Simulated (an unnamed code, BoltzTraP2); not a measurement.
# NaAgBr2 (invented, alpha-NaFeO2 type): band edges, effective masses and transport, part 2 of 3

Wanted: the gap, valleys, effective masses and constant-relaxation-time transport of NaAgBr2 (invented, alpha-NaFeO2 type).

unnamed code; DFT PBEsol, scalar-relativistic, plane waves, PAW.

So far, gap on the ground-state mesh (eV): step 2 (a first look on a coarse mesh) 1.95; step 3 (relaxing cell and atoms, k-mesh 9×9×9, smearing width 0.02 eV) 2.00. The relaxed cell has a = 4.144, c = 19.685 Å (conventional setting).

### Step 4. Relaxing the structure

This relaxation starts from the cell in which the run before ended, with a plane-wave basis chosen for that cell.

input.yaml

```yaml
crystal:
  lattice:
    - [2.0719596399, 1.1962464559, 6.5616492657]
    - [-2.0719596399, 1.1962464559, 6.5616492657]
    - [0.0, -2.3924929117, 6.5616492657]
  atoms:
    - { symbol: Na, position: [1.0, 0.0, 0.0] }
    - { symbol: Ag, position: [0.5, 0.5, 0.5] }
    - { symbol: Br, position: [0.2453352036, 0.2453352036, 0.2453352036] }
    - { symbol: Br, position: [0.7546647964, 0.7546647964, 0.7546647964] }
kpoints:
  mp_grid: { grid: [9, 9, 9] }
hamiltonian:
  xc: pbesol
scf:
  occupations: { method: gaussian, width: 0.02 }
output:
  forces: true
  stress: true
  eigenvalues: true
relax:
  adjacent_minimum: "off"
  f_tol: 0.005
  max_steps: 80
  cell: { stress_tol: 0.05 }
```

Run with:

```console
$ dft run input.yaml --threads 2 --pin off --max-ram 5120MiB --backend cpu --events-out ev --progress --plain --runs-dir out
```

Numbers of over 12 decimals in the logs are rounded to 6 here.

The log of the run:

```text
[...]
Crystal: 4 atoms, lattice volume = 97.581 Å³
Basis set: ecut = 420 eV, 1887 PW (Γ), FFT grids on a1−a3, a2−a3, a3, exchange–correlation on 60×60×96 points (8 copies of the dense FFT grid, shifted against one another)
Bands: 26, of which v1, the nominal top of the filled ones, is band 21 counted from 1 (20 counted from 0)
Symmetry: 12 space group operations
[...]
--- Relaxed structure (1 steps of the walk, 1 accepted, 1 SCFs on fresh bases) ---
[...]
cell:  # Å, volume = 97.5812 Å³
    - [2.071960, 1.196246, 6.561649]
    - [-2.071960, 1.196246, 6.561649]
    - [0.0, -2.392493, 6.561649]
  atoms:
    - { symbol: Na, position: [1.0, 0.0, -5.551115123125783e-17] }
    - { symbol: Ag, position: [0.5, 0.5, 0.500000] }
    - { symbol: Br, position: [0.245335, 0.245335, 0.245335] }
    - { symbol: Br, position: [0.754665, 0.754665, 0.754665] }
[key lines of the parts left out:]
SCF converged after 5 iterations
Free energy (F): -14474.673967 eV
Fermi energy:    6.172194 eV
P = ⅓ Tr σ = 0.0020 GPa (0.020 kbar)
```

The job ended after 9.8 s (2 threads of Intel Xeon Platinum 8488C (Sapphire Rapids), shared host; peak memory 0.54 GiB; 19 s of CPU time).

Little changed from the start: no atom moved by 0.005 Å and no cell edge by 0.1 %.

This step gave:

| Property | Result |
| --- | --- |
| pressure | 0.001997 GPa |

### Step 5. Tight relaxation

The runs that follow take small differences, which need a base closer to rest than an ordinary relaxation gives.

Changes to input.yaml since step 4:

```diff
@@ -15,3 +15,3 @@
 scf:
-  occupations: { method: gaussian, width: 0.02 }
+  occupations: { method: fixed }
 output:
@@ -22,4 +22,4 @@
   adjacent_minimum: "off"
-  f_tol: 0.005
-  max_steps: 80
-  cell: { stress_tol: 0.05 }
+  f_tol: 0.001
+  max_steps: 60
+  cell: { stress_tol: 0.01 }
```

The log of the run:

```text
[...]
Crystal: 4 atoms, lattice volume = 97.581 Å³
Basis set: ecut = 420 eV, 1887 PW (Γ), FFT grids on a1−a3, a2−a3, a3, exchange–correlation on 60×60×96 points (8 copies of the dense FFT grid, shifted against one another)
Bands: 26, of which v1, the nominal top of the filled ones, is band 21 counted from 1 (20 counted from 0)
Symmetry: 12 space group operations
[...]
--- Relaxed structure (1 steps of the walk, 1 accepted, 1 SCFs on fresh bases) ---
[...]
cell:  # Å, volume = 97.5812 Å³
    - [2.071960, 1.196246, 6.561649]
    - [-2.071960, 1.196246, 6.561649]
    - [0.0, -2.392493, 6.561649]
  atoms:
    - { symbol: Na, position: [1.0, 0.0, -5.551115123125783e-17] }
    - { symbol: Ag, position: [0.5, 0.5, 0.500000] }
    - { symbol: Br, position: [0.245335, 0.245335, 0.245335] }
    - { symbol: Br, position: [0.754665, 0.754665, 0.754665] }
[key lines of the parts left out:]
SCF converged after 6 iterations
Free energy (F): -14474.673967 eV
Fermi energy:    5.171545 eV
P = ⅓ Tr σ = 0.0020 GPa (0.020 kbar)
```

Elapsed: 10 s, on 2 threads; peak memory 0.54 GiB.

Little changed from the start: no atom moved by 0.005 Å and no cell edge by 0.1 %.

This step gave:

```
pressure : 0.001995 GPa
```

### Step 6. Bands over the whole zone

A mesh of 18×18×18 points at fixed density shows where the extrema lie and feeds the interpolation.

input.yaml, the sections that differ from step 5:

```yaml
kpoints:
  mp_grid: { grid: [9, 9, 9] }
  band_path:
    path:
      - [[0.0, 0.0, 0.0], [0.5, 0.5, 0.5], [0.81117567, 0.18882433, 0.5]]
      - [[0.5, -0.18882433, 0.18882433], [0.5, 0.0, 0.0], [0.0, 0.0, 0.0], [0.34441217, -0.34441217, 0.0]]
      - [[0.65558783, 0.0, 0.34441217], [0.5, 0.0, 0.5], [0.0, 0.0, 0.0]]
    npoints: 8
scf:
  occupations: { method: gaussian, width: 0.01 }
  n_extra_bands: 10
output:
  eigenvalues: true
  boltztrap: { nscf_kmesh: [18, 18, 18] }
checkpoint:
  read: start.run
  write: ck
  compress: false
  write_wavefunctions: false
  write_every: 100000
# crystal, hamiltonian: as in step 5
# relax: removed
```

The log of the run:

```text
Warning: checkpoint.read: basis.xc_grid differs: saved 2, current 1 (points along each axis for each point of the dense box; where the key is left out runs that use forces, runs that use the stress, dielectric runs by a finite field, finite-displacement phonons, runs of phonons.displacement_patterns under a GGA or a meta-GGA, phonons by method: dfpt, dielectric runs by the response, runs on support functions, runs on [...]
[...]
Crystal: 4 atoms, lattice volume = 97.581 Å³
Basis set: ecut = 420 eV, 1887 PW (Γ), FFT grids on a1−a3, a2−a3, a3
Bands: 31, of which v1, the nominal top of the filled ones, is band 21 counted from 1 (20 counted from 0)
Symmetry: 12 space group operations
[...]
k-points: 85 of 729
[...]
SCF iter   2: F=-14474.674011 eV  HF=-14474.674011 eV  |F-HF|=2.78e-10  |Δ(HF+E_count)|=   1.74e-7  Δρ=7.78e-7  dr2=4.42e-10  ethr=3.55e-12  ⟨swp⟩=6.1  Hψ=10143  notcnv=0
SCF 1 converged in 2 iterations: F = -14474.674011 eV  dr2 = 4.42e-10
[...]
NSCF: frozen V_eff on 59 k-points
[...]
SCF converged after 2 iterations
Free energy (F): -14474.674011 eV
[...]
Internal energy: -14474.674011 eV  (E = F + TS)
E sigma→0 (E₀):  -14474.674011 eV
Fermi energy:    6.172119 eV
[...]
--- Band table (eV; the first three rows and the last of 85) ---
  k-point 0: bands = [... 17 lower, 3.8585, 4.0276, 5.0651, 5.0651, 7.1726, 9.5513, 12.6582, 12.6582, ... 6 higher]
  k-point 1: bands = [... 17 lower, 3.8843, 3.9587, 4.8980, 5.0160, 7.6974, 9.9801, 11.8887, 12.8979, ... 6 higher]
  k-point 2: bands = [... 17 lower, 3.7305, 3.8452, 4.7052, 4.9380, 8.7323, 10.5630, 11.4691, 13.1503, ... 6 higher]
  k-point 84: bands = [... 17 lower, 3.7553, 3.9213, 4.8791, 5.1332, 8.9356, 9.7826, 12.3902, 12.5814, ... 6 higher]
```

Elapsed: 28 s, on 2 threads; peak memory 1 GiB; 55 s of CPU time.

Electronic bands along the path, in eV, zero at the Fermi level of the run; v1 is the highest filled band, c1 the lowest empty one:

| point | v4 | v3 | v2 | v1 | c1 | c2 | c3 | c4 |
| --- | --- | --- | --- | --- | --- | --- | --- | --- |
| Γ | -2.31 | -2.14 | -1.11 | -1.11 | 1.00 | 3.38 | 6.49 | 6.49 |
| halfway | -2.39 | -2.39 | -1.05 | -1.05 | 1.68 | 3.38 | 6.65 | 6.65 |
| T | -2.45 | -2.45 | -1.00 | -1.00 | 2.52 | 3.18 | 6.27 | 6.85 |
| halfway | -2.52 | -2.33 | -1.69 | -1.24 | 3.25 | 4.50 | 5.80 | 6.27 |
| H2 | -2.62 | -2.57 | -1.52 | -1.38 | 3.46 | 4.88 | 5.67 | 6.16 |
| jump to H0 | -2.62 | -2.57 | -1.52 | -1.38 | 3.46 | 4.88 | 5.67 | 6.16 |
| halfway | -2.72 | -2.53 | -1.50 | -1.44 | 3.57 | 5.55 | 5.81 | 5.90 |
| L | -2.90 | -2.69 | -1.52 | -1.24 | 3.19 | 4.43 | 5.96 | 6.20 |
| halfway | -2.46 | -2.36 | -1.49 | -1.25 | 2.79 | 4.37 | 5.44 | 6.87 |
| Γ | -2.31 | -2.14 | -1.11 | -1.11 | 1.00 | 3.38 | 6.49 | 6.49 |
| halfway | -2.62 | -2.28 | -1.58 | -1.17 | 3.17 | 4.56 | 5.34 | 6.91 |
| S0 | -2.60 | -2.58 | -1.51 | -1.40 | 3.49 | 5.15 | 5.47 | 6.20 |
| jump to S2 | -2.60 | -2.58 | -1.51 | -1.40 | 3.49 | 5.15 | 5.47 | 6.20 |
| halfway | -2.73 | -2.65 | -1.32 | -1.21 | 2.81 | 4.20 | 5.62 | 5.98 |
| F | -2.90 | -2.74 | -1.09 | -1.07 | 2.37 | 3.56 | 5.47 | 6.74 |
| halfway | -2.56 | -2.42 | -1.27 | -1.17 | 2.75 | 3.86 | 5.61 | 6.92 |
| Γ | -2.31 | -2.14 | -1.11 | -1.11 | 1.00 | 3.38 | 6.49 | 6.49 |

On this path the gap is indirect, 2.00 eV, with the valence top at T and the conduction bottom at Γ. The least direct gap is 2.11 eV.

### Step 7. Effective masses

Central differences along 13 directions give the curvature at each extremum. Two step lengths are used, which the caption names.

input.yaml, the sections that differ from step 6:

```yaml
kpoints:
  mp_grid: { grid: [9, 9, 9] }
output:
  eigenvalues: true
  eigenstates:
    kpoints:
      - [0.0, 0.0, 0.0]
      - [0.002638101, -0.002638101, 0.0]
      - [0.001523108, 0.001523108, -0.003046217]
      - [0.008354551, 0.008354551, 0.008354551]
      - [0.002942419, -0.000788419, -0.002154]
      - [0.000788419, -0.002942419, 0.002154]
      - [0.007772979, 0.004042141, 0.00590756]
      - [-0.004042141, -0.007772979, -0.00590756]
      [... 151 more points cut here ...]
# crystal, hamiltonian, scf, checkpoint: as in step 6
```

The log of the run:

```text
[...]
Crystal: 4 atoms, lattice volume = 97.581 Å³
Basis set: ecut = 420 eV, 1887 PW (Γ), FFT grids on a1−a3, a2−a3, a3
Bands: 31, of which v1, the nominal top of the filled ones, is band 21 counted from 1 (20 counted from 0)
Symmetry: 12 space group operations
[...]
k-points: 85 of 729
[...]
SCF iter   2: F=-14474.674011 eV  HF=-14474.674011 eV  |F-HF|=2.78e-10  |Δ(HF+E_count)|=   1.74e-7  Δρ=7.78e-7  dr2=4.42e-10  ethr=3.55e-12  ⟨swp⟩=6.1  Hψ=10143  notcnv=0
SCF 1 converged in 2 iterations: F = -14474.674011 eV  dr2 = 4.42e-10
[...]
SCF converged after 2 iterations
Free energy (F): -14474.674011 eV
[...]
Internal energy: -14474.674011 eV  (E = F + TS)
E sigma→0 (E₀):  -14474.674011 eV
Fermi energy:    6.172119 eV
[...]
--- Band table (eV; the first three rows and the last of 85) ---
  k-point 0: bands = [... 17 lower, 3.8585, 4.0276, 5.0651, 5.0651, 7.1726, 9.5513, 12.6582, 12.6582, ... 6 higher]
  k-point 1: bands = [... 17 lower, 3.8843, 3.9587, 4.8980, 5.0160, 7.6974, 9.9801, 11.8887, 12.8979, ... 6 higher]
  k-point 2: bands = [... 17 lower, 3.7305, 3.8452, 4.7052, 4.9380, 8.7323, 10.5630, 11.4691, 13.1503, ... 6 higher]
  k-point 84: bands = [... 17 lower, 3.7553, 3.9213, 4.8791, 5.1332, 8.9356, 9.7826, 12.3902, 12.5814, ... 6 higher]
```

It took 11 s on 2 threads; peak memory 0.53 GiB; 22 s of CPU time.

This step gave:

- gap: 1.998 eV
- least direct gap at the extrema: 2.107 eV

Principal masses from central differences at 0.008 and 0.03 1/Å; none where several bands meet, where no mass tensor could be fitted or where the gap at the point is too small for a parabola. Band extrema:

| band | point | k1 | k2 | k3 | valleys in the zone | degeneracy | E - E_VBM (eV) | direct gap there (eV) | m1 (m_e) | m2 (m_e) | m3 (m_e) | DOS mass of one valley (m_e) | conductivity mass (m_e) | non-parabolicity (1/eV) |
| --- | --- | --- | --- | --- | --- | --- | --- | --- | --- | --- | --- | --- | --- | --- |
| conduction | Γ | 0 | 0 | 0 | 1 | 1 | 1.998 | 2.107 | 0.249 | 0.249 | 0.252 | 0.25 | 0.25 | - |
| valence | T | -0.5 | -0.5 | -0.5 | 1 | 2 | 0 | 3.521 | - | - | - | - | - | - |
| valence | F | 0 | -0.5 | -0.5 | 3 | 1 | -0.0736 | 3.443 | 0.604 | 2.22 | 8.63 | 2.26 | 1.35 | - |

Cartesian directions of the cell. Directional masses, by row:

| band | point | branch from the edge | offset from the edge (eV) | m along 100 (m_e) | m along 010 (m_e) | m along 001 (m_e) | m along 110 (m_e) | m along 101 (m_e) | m along 011 (m_e) | m along 111 (m_e) |
| --- | --- | --- | --- | --- | --- | --- | --- | --- | --- | --- |
| conduction | Γ | 1 | 0 | 0.25 | 0.249 | 0.253 | 0.25 | 0.251 | 0.251 | 0.25 |
| valence | T | 1 | 0 | 3.04 | 3.06 | 3.54 | 3.06 | 3.27 | 3.27 | 3.2 |
| valence | T | 2 | 0 | 0.417 | 0.417 | 3.54 | 0.417 | 0.748 | 0.747 | 0.59 |
| valence | F | 1 | 0 | 1.96 | 0.773 | 2.14 | 4.48 | 2.36 | 1.23 | 4.07 |
| valence | F | 2 | 0.0221 | 1.45 | 1.7 | 0.776 | 1.37 | 0.576 | 0.712 | 0.589 |

Band alignment, in eV, zero at the valence-band maximum:

|  | energy (eV) |
| --- | --- |
| conduction Γ | 2.00 |
| valence T | 0.00 |
| valence T | 0.00 |
| valence F | -0.07 |
| valence F | -0.10 |

The refined gap is 1.998 eV, 3 meV under the value on the ground-state mesh, which misses an extremum.

(Continued in part 3 of 3.)

[Launcher and loader lines and one remark on files are left out of these logs.]

[Logs are printed without paths, hosts, clocks, repeated set-up lines and the standing remarks that a program may print on its own settings, such as how far it seeks lower states.]

[Hosts, paths, dates, database ids (printed as entryN), source tags and the programs' standing remarks are cut or masked in the printed files.]
